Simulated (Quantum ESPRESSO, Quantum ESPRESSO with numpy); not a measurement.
Entries from a set of simulations; values are calculated unless marked as measured.

```xyz
2
Lattice="0.000 3.437 3.437 3.437 0.000 3.437 3.437 3.437 0.000" Properties=species:S:1:pos:R:3 pbc="T T T" subject="Band extrema and thermoelectric coefficients of LuBi (invented, zincblende type)" method="DFT PBEsol, scalar-relativistic, plane waves, PseudoDojo norm-conserving pseudopotentials" program="Quantum ESPRESSO 7.5 and Quantum ESPRESSO with numpy post-processing" settings_of_one_run="cutoff 100 Ry, 8×8×8 k-mesh, fixed occupations, SCF threshold 1.00e-11 Ry" cost="6 runs, 15 min in all on 4 MPI ranks of Arm Neoverse V1, shared host (the runs of this entry)" notes="The structure was built from a prototype and need not be the compound’s stable phase. Semilocal functionals usually give gaps that are too small, and light masses that are too light along with them. Spin–orbit coupling is left out, which can shift and split bands of the heavier elements. The structure was built on a prototype and is not known to exist; its stability against other structures was not tested." gap="1.420 eV, direct" valence_band_maximum="X" conduction_band_minimum="X" electron_masses_m="1.06, 1.08, 1.08" electron_valleys="3" hole_valleys="3" hole_masses_along_100_from_the_top_branch_down_m="2.18, 2.18" hole_masses_along_111_from_the_top_branch_down_m="4.43, 0.337" seebeck_coefficient_at_300_k_n_type_1e19_cm_minus3_x_y_z="-403, -403, -403 µV/K" seebeck_coefficient_at_300_k_p_type_1e19_cm_minus3_x_y_z="571, 571, 571 µV/K"
Lu    0.000    0.000    0.000
Bi    1.718    1.718    1.718
```

[Launcher and loader lines and one remark on files are left out of these logs.]

[Logs are printed without paths, hosts, clocks, repeated set-up lines and the standing remarks that a program may print on its own settings, such as how far it seeks lower states.]

[Hosts, paths, dates, database ids (printed as entryN), source tags and the programs' standing remarks are cut or masked in the printed files.]
